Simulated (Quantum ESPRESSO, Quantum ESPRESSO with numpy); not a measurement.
## KZnCl3 (invented, perovskite type): Seebeck coefficient, 600 K against p-type doping, fitted and tested on a withheld row

System: KZnCl3 (invented, perovskite type), 1 K, 1 Zn and 3 Cl in the cell, space group Pm-3m. Cell as run: a = 4.863, b = 4.863, c = 4.863 Å, angles 90.0, 90.0, 90.0°, 5 atoms. From the study “KZnCl3 (invented, perovskite type): band edges, effective masses and transport”.

Method: DFT PBEsol, scalar-relativistic, plane waves, GBRV ultrasoft pseudopotentials (Quantum ESPRESSO 7.5). Settings shared by all rows: cutoff 45 Ry. Semilocal functionals usually give gaps that are too small, and light masses that are too light along with them. The structure was built on a prototype and is not known to exist; its stability against other structures was not tested. Without spin–orbit coupling the valence top is threefold; the coupling would split off one band and change the heavy-hole masses.

Mean of the diagonal.

Results; the value marked ? is withheld:

| p-type doping (cm⁻³) | Seebeck coefficient, 600 K (μV/K) |
| --- | --- |
| 1.000e17 | 1043.5 |
| 1.000e18 | ? |
| 3.000e18 | 750.4 |
| 1.000e19 | 646.7 |
| 3.000e19 | 552.0 |
| 1.000e20 | 448.3 |
| 3.000e20 | 353.7 |
| 1.000e21 | 250.1 |

**Question.** What Seebeck coefficient, 600 K should the row at p-type doping = 1.000e18 cm⁻³ hold? Fit a suitable law to the other rows.

**Law.** For a non-degenerate semiconductor the Seebeck coefficient moves by (k/e) ln 10 = 198 μV/K for each decade of carriers, a straight line in log10 n. Only rows with |S| over 200 μV/K (a picked bound, near the onset of degeneracy) and past any maximum of |S| are used. In symbols, S = c0 + c1 log10 n, with Seebeck coefficient, 600 K in μV/K.

**Fit.** Least squares on 7 rows: the means are 19.3473 for log10 n and 577.814 for the value; the sums about the means are Sxx = 10.8383 and Sxy = -2149.91. So c1 = Sxy/Sxx = -198.361 and c0 = 577.814 − c1 × 19.3473 = 4415.57.

| p-type doping (cm⁻³) | log10 n | computed | fit | computed − fit |
| --- | --- | --- | --- | --- |
| 1.000e17 | 17 | 1043.5 | 1043.43 | 0.07 |
| 3.000e18 | 18.477 | 750.4 | 750.45 | -0.05 |
| 1.000e19 | 19 | 646.7 | 646.71 | -0.01 |
| 3.000e19 | 19.477 | 552.0 | 552.09 | -0.09 |
| 1.000e20 | 20 | 448.3 | 448.35 | -0.05 |
| 3.000e20 | 20.477 | 353.7 | 353.73 | -0.03 |
| 1.000e21 | 21 | 250.1 | 249.99 | 0.11 |

The slope is -198 μV/K a decade, 100 % of the non-degenerate 198.

**Prediction.** At p-type doping = 1.000e18 cm⁻³, log10 n = 18, so the law predicts 845.07 μV/K. The computed value is 845.1 μV/K, within one unit of its last digit of the prediction. The row lies between fitted rows, so this is an interpolation. The miss is of the size of the rounding of the printed values.

Measured cost of this study's runs, whether or not they are used above (Quantum ESPRESSO's pw.x, PBEsol, KZnCl3, 5 atoms, cutoff 45 Ry), all on 4 MPI ranks of Intel Xeon Platinum 8488C (Sapphire Rapids), shared host:

| run | k-mesh | dense mesh | runs | wall time |
| --- | --- | --- | --- | --- |
| SCF | 4×4×4 | – | 1 | 13 s |
| cell relaxation | 6×6×6 | – | 1 | 2.2 min |
| SCF | 6×6×6 | – | 1 | 19 s |
| states at fixed density | 10×10×10 | 10×10×10 | 1 | 29 s |
| bands at fixed density | – | – | 2 | 26 to 54 s each |

Each time is that of one step. Some steps read the files of earlier runs, which need not all be listed here.

[Hosts, paths, dates, database ids (printed as entryN), source tags and the programs' standing remarks are cut or masked in the printed files.]
